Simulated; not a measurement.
# Lattice dynamics of ZnBr2 (model cell, started as rutile), part 2 of 3

Aim: the vibrations of ZnBr2 (model cell, started as rutile), their spectra, and whether the structure is stable.

DFT PBEsol, scalar-relativistic, plane waves, PAW.

So far: The structure; Bringing the structure to rest. The relaxed cell has a = 6.377, c = 3.710 Å (conventional setting).

The structure was built from a prototype and need not be the compound's stable phase.

**3. Tight relaxation**

Phonons need a cell at rest on their own settings, so the relaxation is repeated with tight tolerances on forces and stress on the k mesh and occupations of the first response run.

Contents of input.yaml:

```yaml
crystal:
  lattice:
    - [6.3766217423, 0.0, 0.0]
    - [0.0, 6.3766217423, 0.0]
    - [0.0, 0.0, 3.7095876045]
  atoms:
    - { symbol: Zn, position: [0.0, 0.0, 0.0] }
    - { symbol: Zn, position: [0.5, 0.5, 0.5] }
    - { symbol: Br, position: [0.3104010542, 0.3104010542, 0.0] }
    - { symbol: Br, position: [0.6895989458, 0.6895989458, 0.0] }
    - { symbol: Br, position: [0.8104010542, 0.1895989458, 0.5] }
    - { symbol: Br, position: [0.1895989458, 0.8104010542, 0.5] }
kpoints:
  mp_grid: { grid: [4, 4, 6] }
hamiltonian:
  xc: pbesol
scf:
  occupations: { method: fixed }
output:
  forces: true
  stress: true
  eigenvalues: true
  write_density: true
  write_potential: true
  elf: true
  volumetric_format: npy
relax:
  adjacent_minimum: "off"
  f_tol: 0.001
  max_steps: 60
  cell: { stress_tol: 0.01 }
```

On the command line:

```bash
$ dft run input.yaml --threads 8 --pin off --max-ram 14336MiB --backend cpu --events-out ev --progress --plain --runs-dir out
```

Numbers of over 12 decimals in the logs are rounded to 6 here.

The log of the run:

```text
[...]
Crystal: 6 atoms, lattice volume = 150.837 Å³
Basis set: ecut = 420 eV, 2969 PW (Γ), exchange–correlation on 90×90×50 points (8 copies of the dense FFT grid, shifted against one another)
Bands: 32, of which v1, the nominal top of the filled ones, is band 26 counted from 1 (25 counted from 0)
Symmetry: 16 space group operations
[...]
k-points: 24 of 96
[...]
cell:  # Å, volume = 150.8913 Å³
    - [6.377817, 0.0, 0.0]
    - [0.0, 6.377817, 0.0]
    - [0.0, 0.0, 3.709541]
  atoms:
    - { symbol: Zn, position: [0, 0, 0.0] }
    - { symbol: Zn, position: [0.5, 0.5, 0.5] }
    - { symbol: Br, position: [0.310354, 0.310354, 0.0] }
    - { symbol: Br, position: [0.689646, 0.689646, 0.0] }
    - { symbol: Br, position: [0.810354, 0.189646, 0.5] }
    - { symbol: Br, position: [0.189646, 0.810354, 0.5] }
[key lines of the parts left out:]
SCF converged after 5 iterations
Free energy (F): -17512.160901 eV
Fermi energy:    3.815383 eV
P = ⅓ Tr σ = 0.0003 GPa (0.003 kbar)
```

Wall time 4.1 s (8 threads of Intel Xeon 6975P-C (Granite Rapids), shared host); peak memory 0.69 GiB.

Little changed from the start: no atom moved by 0.005 Å and no cell edge by 0.1 %.

Numbers from this step:

| Property | Result |
| --- | --- |
| pressure | 3.34e-4 GPa |
| gap on the k-mesh | 1.788 eV |
| volume per atom | 25.15 Å³ |
| direct gap on mesh | 1.788 eV |

ELF in the ab plane at fractional z = 0.000, with atoms of Zn and Br within 0.2 Å of it. It is the smooth field of the valence electrons, not physical close to the nuclei.

Ten even steps from '_' (0.00) to '@' (0.89), each cell a mean:
```
____....____________..::::........__
........__________--**####**--......
........________..**@@@@@@@@##==....
......__________--%%@@@@%%%%@@##--..
________________==%%@@++..::%%@@**..
________________==%%%%--__..%%@@##::
________________::**%%**--++@@@@##::
______..::::......--##%%%%@@@@@@**..
____::++####**--....--**%%%%%%**--__
__::##@@@@@@@@##==....::====--..____
__==%%@@@@****%%##--..______________
__==%%@@**__..**@@**..______________
__--%%@@++____**@@##::______________
__::**@@%%++**@@@@##::______________
....--##@@@@@@@@@@++..________......
......--**%%%%%%##::________........
____....::--====::__________......__
____....____________________......__
```
Columns run along a (6.4 Å), rows up along b (6.4 Å). Atoms in or near the plane, at fractional coordinates: Zn at (0.00, 0.00), Br at (0.31, 0.31), Br at (0.69, 0.69).

Electrostatic potential energy in the ab plane at fractional z = 0.000, with atoms of Zn and Br within 0.2 Å of it. With pseudopotentials it is smooth inside the atoms' cores, unlike the true potential.

Values in eV, 10 rows by 16 columns, each cell a mean:
```
-33 -23  -2   6   9  10  10  10  10  10   9   8   7   4 -13 -30
 -2   3   6   8   9  10  10  10   9   4  -8 -13  -4   4   4   0
  9   9   9   9   9  10  10   9   4 -25 -61 -65 -51  -7   6   8
 10  10  10  10  10   9   9   8   4 -23 -59 -63 -46  -5   8  10
 10  10  10   9   8   7   8   8   7   4  -4  -7   1   7  10  10
 10  10   8  -1 -20 -25 -10   4   7   8   9   9   9  10  10  10
 10   9   3 -33 -66 -67 -55  -7   7   9   9  10  10  10  10  10
  7   7   4 -18 -50 -54 -34   0   8  10  10  10   9   9   8   8
-11  -4   4   5   2   1   5   9  10  10  10  10   9   7   1  -9
-39 -28  -6   6   8   9  10  10  10  10  10   9   8   3 -18 -35
```
Columns run along a (6.4 Å; values clipped at the 3rd and 97th percentile), rows up along b (6.4 Å). Atoms in or near the plane, at fractional coordinates: Zn at (0.00, 0.00), Br at (0.31, 0.31), Br at (0.69, 0.69).

Valence density in the ab plane at fractional z = 0.000, with atoms of Zn and Br within 0.2 Å of it. It is the smooth field of the valence electrons, not physical close to the nuclei.

Values in e/Å³, 10 rows by 16 columns, each cell a mean:
```
11  2  0  0  0  0  0  0  0  0  0  0  0  0  1  6
 0  0  0  0  0  0  0  0  0  0  1  1  1  0  0  0
 0  0  0  0  0  0  0  0  0  1  1  1  1  1  0  0
 0  0  0  0  0  0  0  0  0  1  1  1  1  1  0  0
 0  0  0  0  0  0  0  0  0  0  1  1  0  0  0  0
 0  0  0  1  1  1  1  0  0  0  0  0  0  0  0  0
 0  0  0  1  1  0  1  1  0  0  0  0  0  0  0  0
 0  0  0  1  1  1  1  1  0  0  0  0  0  0  0  0
 1  0  0  0  0  0  0  0  0  0  0  0  0  0  0  1
22  4  0  0  0  0  0  0  0  0  0  0  0  0  1 12
```
Columns run along a (6.4 Å), rows up along b (6.4 Å). Atoms in or near the plane, at fractional coordinates: Zn at (0.00, 0.00), Br at (0.31, 0.31), Br at (0.69, 0.69).

The largest force component left is 0.17 meV/Å and the pressure is 0.000 GPa, within the tolerances set. The cell now holds 25.15 Å³/atom.

**4. Response at finite wavevector**

The mesh has a single point along some directions, so zone-edge points there are not solved. Linear response on a 1×1×2 q mesh gives force constants as far as a supercell of that size would.

Contents of input.yaml:

```yaml
crystal:
  lattice:
    - [6.3778174714, 0.0, 0.0]
    - [0.0, 6.3778174714, 0.0]
    - [0.0, 0.0, 3.7095408363]
  atoms:
    - { symbol: Zn, position: [0.0, 0.0, 0.0] }
    - { symbol: Zn, position: [0.5, 0.5, 0.5] }
    - { symbol: Br, position: [0.3103537835, 0.3103537835, 0.0] }
    - { symbol: Br, position: [0.6896462165, 0.6896462165, 0.0] }
    - { symbol: Br, position: [0.8103537835, 0.1896462165, 0.5] }
    - { symbol: Br, position: [0.1896462165, 0.8103537835, 0.5] }
kpoints:
  mp_grid: { grid: [4, 4, 6] }
hamiltonian:
  xc: pbesol
scf:
  occupations: { method: fixed }
output:
  eigenvalues: true
phonons:
  method: dfpt
  dielectric: true
  rigid_motions: translations
  raman: true
  qmesh: [1, 1, 2]
  temperatures: { t_max: 1000, t_step: 50 }
  qpath:
    path:
      - [[0.0, 0.0, 0.0], [0.0, 0.5, 0.0], [0.5, 0.5, 0.0], [0.0, 0.0, 0.0], [0.0, 0.0, 0.5], [0.0, 0.5, 0.5], [0.5, 0.5, 0.5], [0.0, 0.0, 0.5]]
      - [[0.0, 0.5, 0.0], [0.0, 0.5, 0.5]]
      - [[0.5, 0.5, 0.0], [0.5, 0.5, 0.5]]
    npoints: 10
```

The log of the run:

```text
Warning: phonons: the dynamical matrix that this run interpolates holds no multipole term above the dipole-dipole one, and a site of this crystal is no centre of inversion, so its interpolated transverse optical and acoustic branches and sound speeds can stay off near Gamma, and the density of states and the thermodynamics with them. What a run solves at a wave vector of phonons.qpoints, Gamma apart, where the deck admits one, is free of this, and under fd what a larger phonons.supercell samples
[...]
Crystal: 6 atoms, lattice volume = 150.891 Å³
Basis set: ecut = 420 eV, 2969 PW (Γ), exchange–correlation on 96×96×60 points (8 copies of the dense FFT grid, shifted against one another)
Bands: 32, of which v1, the nominal top of the filled ones, is band 26 counted from 1 (25 counted from 0)
Symmetry: 16 space group operations
k-points: 52 of 96 (irreducible under 1 space group operation, time reversal used)
[...]
SCF iter   1: F=—  HF=-17512.164432 eV  |F-HF|=—  |Δ(HF+E_count)|=         —  Δρ=3.34e-3  dr2=1.58e-2  ethr=1.77e-3  ⟨swp⟩=5.9  Hψ=7235  notcnv=0  defer=210
[...]
SCF iter   9: F=-17512.160901 eV  HF=-17512.160901 eV  |F-HF|=1.56e-10  |Δ(HF+E_count)|=   2.22e-9  Δρ=2.01e-7  dr2=9.11e-11  ethr=1.00e-12  ⟨swp⟩=14.3  Hψ=13952  notcnv=0
SCF 1 converged in 9 iterations: F = -17512.160901 eV  dr2 = 9.11e-11
[...]
DFPT response loops at Γ: preconditioner auto → Resta (q_TF=auto, 2.284 Å⁻¹)  ε∞=5.8 (no band partly filled); β = 1.00, the filter's whole step (`scf.mixing.beta` (0.50) is not read by the response loops at its default; to damp them type it under 1.00, their step now; it binds the ground state too); Broyden in place of MSR1
── the response to a field inside a basis, on 8×8×12 k-points: an SCF that follows is theirs, and a resumed run solves both again ──
Bands: 27, of which v1, the nominal top of the filled ones, is band 26 counted from 1 (25 counted from 0)
k-points: 60
[...]
Eigensolver: Dense (60 Hₖ)
SCF iter   1: F=—  HF=-17512.130995 eV  |F-HF|=—  |Δ(HF+E_count)|=         —  Δρ=2.05e-4  dr2=2.33e-5  ethr=1.00e-1
[...]
SCF iter   7: F=-17512.131013 eV  HF=-17512.131013 eV  |F-HF|=6.18e-11  |Δ(HF+E_count)|=  7.60e-10  Δρ=1.49e-7  dr2=7.77e-11  ethr=1.48e-12
SCF 1 converged in 7 iterations: F = -17512.131013 eV  dr2 = 7.77e-11
[...]
WARN: field response: ε∞ stands inside a basis, on 8×8×12 points; the force constants stand on the 4×4×6 k-mesh, whose period is 9.90 times the interband length at k = (0.0000, 0.0000, 0.0000), direct gap 1.788 eV, under 14: take them and everything formed from them as unconverged, and compare with a denser kpoints.mp_grid
NSCF: frozen V_eff on 24 k-points
[...]
DFPT response loops at q = (0, 0, -0.5) (fractional): preconditioner auto → Resta (q_TF=auto, 2.284 Å⁻¹)  ε∞=5.8 (no band partly filled); β = 1.00, the filter's whole step (`scf.mixing.beta` (0.50) is not read by the response loops at its default; to damp them type it under 1.00, their step now; it binds the ground state too); Broyden in place of MSR1
SCF converged after 9 iterations
Free energy (F): -17512.160901 eV
[...]
Internal energy: -17512.160901 eV  (E = F + TS)
E sigma→0 (E₀):  -17512.160901 eV
Fermi energy:    3.815383 eV
[...]
--- Band table (eV; the first three rows and the last of 52) ---
  k-point 0: bands = [... 22 lower, 3.4186, 3.4927, 3.4927, 3.8154, 5.6036, 8.3716, 9.3160, 9.3160, ... 2 higher]
  k-point 1: bands = [... 22 lower, 2.5143, 3.5096, 3.5096, 3.6692, 6.4725, 9.0988, 9.8419, 10.2961, ... 2 higher]
  k-point 2: bands = [... 22 lower, 1.8886, 3.2193, 3.2475, 3.2475, 6.8214, 8.5145, 10.6060, 10.9490, ... 2 higher]
  k-point 51: bands = [... 22 lower, 2.9616, 2.9616, 3.0016, 3.0016, 6.6885, 6.6885, 10.1404, 10.1404, ... 2 higher]
--- Phonons (Γ-DFPT): 4 representative perturbations + reference, on 52 of 96 k-points (Σ response iterations 15) ---
  k mesh reduced under 1 symmetry operation, with k and −k counted as one. Each operation leaves every solved perturbation unchanged. A smaller set is not considered because the run solves the response to a homogeneous field
  ASR residual: 3.614e-5 → 0.000e0 eV/Å²; symmetrization residual: 2.128e-5 eV/Å²
  ASR residual per site (eV/Å²): 3.61e-5 3.61e-5 2.41e-5 2.41e-5 2.41e-5 2.41e-5
  Γ frequencies (cm⁻¹): -46.08 -46.08 -3.44 0.00 0.00 0.00 59.96 76.82 85.60 85.60 87.97 87.97 150.18 164.04 170.11 187.30 194.95 194.95
  ε∞ (high-frequency dielectric tensor):
        4.936162     0.000000     0.000000
        0.000000     4.936162     0.000000
        0.000000     0.000000     5.176417
  softest optical mode at Γ: -46.08 cm⁻¹; the repairs (sum rule, projections) moved no ω² at Γ by more than (1.32 cm⁻¹)²
  Born effective charges Z* (e; rows j = field, columns β = displacement):
    site 0:
         2.60552    0.42114    0.00000
         0.42114    2.60552    0.00000
         0.00000    0.00000    2.89768
    site 1:
         2.60552   -0.42114    0.00000
        -0.42114    2.60552    0.00000
         0.00000    0.00000    2.89768
    site 2:
        -1.30276   -0.69790    0.00000
        -0.69790   -1.30276    0.00000
         0.00000    0.00000   -1.44884
    site 3:
        -1.30276   -0.69790    0.00000
        -0.69790   -1.30276    0.00000
         0.00000    0.00000   -1.44884
    site 4:
        -1.30276    0.69790    0.00000
         0.69790   -1.30276    0.00000
         0.00000    0.00000   -1.44884
    site 5:
        -1.30276    0.69790    0.00000
         0.69790   -1.30276    0.00000
         0.00000    0.00000   -1.44884
  Z* charge neutrality: 6.474e-3 e pre-enforcement
  solved inside a basis spanned on kpoints, on 8×8×12 k-points transformed towards the longest dipole: ε∞ is read to err by 2.6e-2, Z* by 3.3e-2 e (field_mesh: kpoints solves on kpoints); Z* is corrected for what the basis lacks
  Raman tensors (in the event stream and the table raman_tensors.tsv): an entry may err by 8.8e-3 Å², one of the second-order susceptibility by 1.0e-18 pm/V (basis, points and sum rule); their sum over the sites missed zero by 1.776e-15 Å² ahead of its enforcement
  optical modes at Γ without the LO–TO term, one row a degenerate level:
      ω (cm⁻¹)  modes    IR ((D/Å)²/amu)  static Raman (Å⁴/amu)  depolarisation
        -46.08      2            10.7218                 0.0000               —
         -3.44      1             0.0000                 0.2803           0.750
         59.96      1             0.0000                 0.0000               —
         76.82      1             0.0000                 0.0000               —
         85.60      2             0.2517                 0.0000               —
         87.97      2             0.0000                 4.3397           0.750
        150.18      1             0.0000               238.2765           0.012
        164.04      1             8.3502                 0.0000               —
        170.11      1             0.0000                 0.0000               —
        187.30      1             0.0000                 8.5310           0.750
        194.95      2             3.9044                 0.0000               —
  optical modes at Γ + LO–TO along q̂ = [1.0000, 0.0000, 0.0000]:
      ω (cm⁻¹)  modes    IR ((D/Å)²/amu)  static Raman (Å⁴/amu)  depolarisation
        -46.08      1             5.3609                 0.0000               —
         -3.44      1             0.0000                 0.2803           0.750
         59.96      1             0.0000                 0.0000               —
         76.82      1             0.0000                 0.0000               —
         81.78      1             0.3218                 0.0000               —
         85.60      1             0.1259                 0.0000               —
         87.97      2             0.0000                 4.3397           0.750
        107.34      1             3.1481                 0.0000               —
        150.18      1             0.0000               238.2765           0.012
        164.04      1             8.3502                 0.0000               —
        170.11      1             0.0000                 0.0000               —
        187.30      1             0.0000                 8.5310           0.750
        194.95      1             1.9522                 0.0000               —
        215.18      1             3.9690                 0.0000               —
  optical modes at Γ + LO–TO along q̂ = [0.0000, 1.0000, 0.0000]:
      ω (cm⁻¹)  modes    IR ((D/Å)²/amu)  static Raman (Å⁴/amu)  depolarisation
        -46.08      1             5.3609                 0.0000               —
         -3.44      1             0.0000                 0.2803           0.750
         59.96      1             0.0000                 0.0000               —
         76.82      1             0.0000                 0.0000               —
         81.78      1             0.3218                 0.0000               —
         85.60      1             0.1259                 0.0000               —
         87.97      2             0.0000                 4.3397           0.750
        107.34      1             3.1481                 0.0000               —
        150.18      1             0.0000               238.2765           0.012
        164.04      1             8.3502                 0.0000               —
        170.11      1             0.0000                 0.0000               —
        187.30      1             0.0000                 8.5310           0.750
        194.95      1             1.9522                 0.0000               —
        215.18      1             3.9690                 0.0000               —
  optical modes at Γ + LO–TO along q̂ = [0.0000, 0.0000, 1.0000]:
      ω (cm⁻¹)  modes    IR ((D/Å)²/amu)  static Raman (Å⁴/amu)  depolarisation
        -46.08      2            10.7218                 0.0000               —
         -3.44      1             0.0000                 0.2803           0.750
         59.96      1             0.0000                 0.0000               —
         76.82      1             0.0000                 0.0000               —
         85.60      2             0.2517                 0.0000               —
         87.97      2             0.0000                 4.3397           0.750
        150.18      1             0.0000               238.2765           0.012
        170.11      1             0.0000                 0.0000               —
        187.30      1             0.0000                 8.5310           0.750
        194.95      2             3.9044                 0.0000               —
        222.96      1             8.3502                 0.0000               —
--- Phonons (arbitrary-q DFPT): 2 irreducible q on the 1×1×2 mesh ---
  q = [0.0000, 0.0000, 0.0000] (star 1, of the zone-centre solve; hermiticity 8.77e-6, symmetrization 4.14e-6): -46.08 -46.08 -3.44 -0.00 -0.00 -0.00 59.96 76.82 85.60 85.60 87.97 87.97 150.18 164.04 170.11 187.30 194.95 194.95
  q = [0.0000, 0.0000, -0.5000] (star 1, 4 solved perturbations in 136 linear systems a pass and spin channel, the states on 40 of 96 k-point pairs; hermiticity 2.93e-7, symmetrization 1.08e-12): -51.01 -51.01 49.98 49.98 51.78 51.78 67.32 67.32 106.37 106.37 137.38 137.38 154.98 154.98 173.51 173.51 205.29 205.29
  sum rule: each row above includes the acoustic sum rule's correction from the zone centre's row sums; it moved no ω² by more than (0.39 cm⁻¹)²
  mesh force constants: q→R imaginary residual 0.00e0; ASR residual 3.614e-5 → 0.000e0 eV/Å²; symmetrization residual 4.441e-15 eV/Å²
  interpolated dispersion: 94 rows × 18 modes
  density of states and harmonic sums: on the 10×10×18 q-mesh, interpolated from the force constants of a 1×1×2 supercell (with the dipole–dipole term)
  largest difference from the sums on the solved wave vectors: F 6.83e-1 eV, S 9.12e-4 and C_V 2.29e-4 eV/K
  zero-point energy: 0.113567 eV/cell   skipped modes (ω ≤ 0): 285, of them read as no rigid motion or as one in doubt: 282 (1.337e0 modes/cell left out, lowest -52.48 cm⁻¹)   left out of the sums: 7.44e-2 of the cell's modes: C_V's classical limit lies that fraction below 3 k_B per atom; for a crystal, a wire or a layer, F and S can be off by more, and a phonons.interpolated_qmesh denser along its periods is the remedy for the sampling
```

It took 3.2 min on 8 threads; peak memory 3.6 GiB.

Numbers from this step:

```yaml
sum_rule_residual_before_enforcement: 3.61e-5 eV/Å²
miss_of_the_charge_sum_rule: 0.006474 e
estimated_error_of_the_dielectric_tensor: 0.02650
estimated_error_of_the_born_charges: 0.03295 e
point_group: 4/mmm
highest_optical_mode_at_the_zone_centre_no_lo_to_term: 194.9 cm⁻¹
lowest_optical_zone_centre_mode: -46.08 cm⁻¹
mean_high_frequency_dielectric_constant: 5.016
largest_born_charge_third_of_the_trace: 2.703 e
top_of_the_zone_centre_spectrum_with_the_field: 223.0 cm⁻¹
lowest_mode_on_the_q_mesh_acoustic_modes_at_gamma_apart: -51.01 cm⁻¹
highest_frequency_at_a_solved_wavevector_no_lo_to_term_at_gamma: 205.3 cm⁻¹
```

(Part 2 of 3 ends here.)

[Logs are printed without paths, hosts, clocks, repeated set-up lines and the standing remarks that a program may print on its own settings, such as how far it seeks lower states.]

[Hosts, paths, dates, database ids (printed as entryN), source tags and the programs' standing remarks are cut or masked in the printed files.]
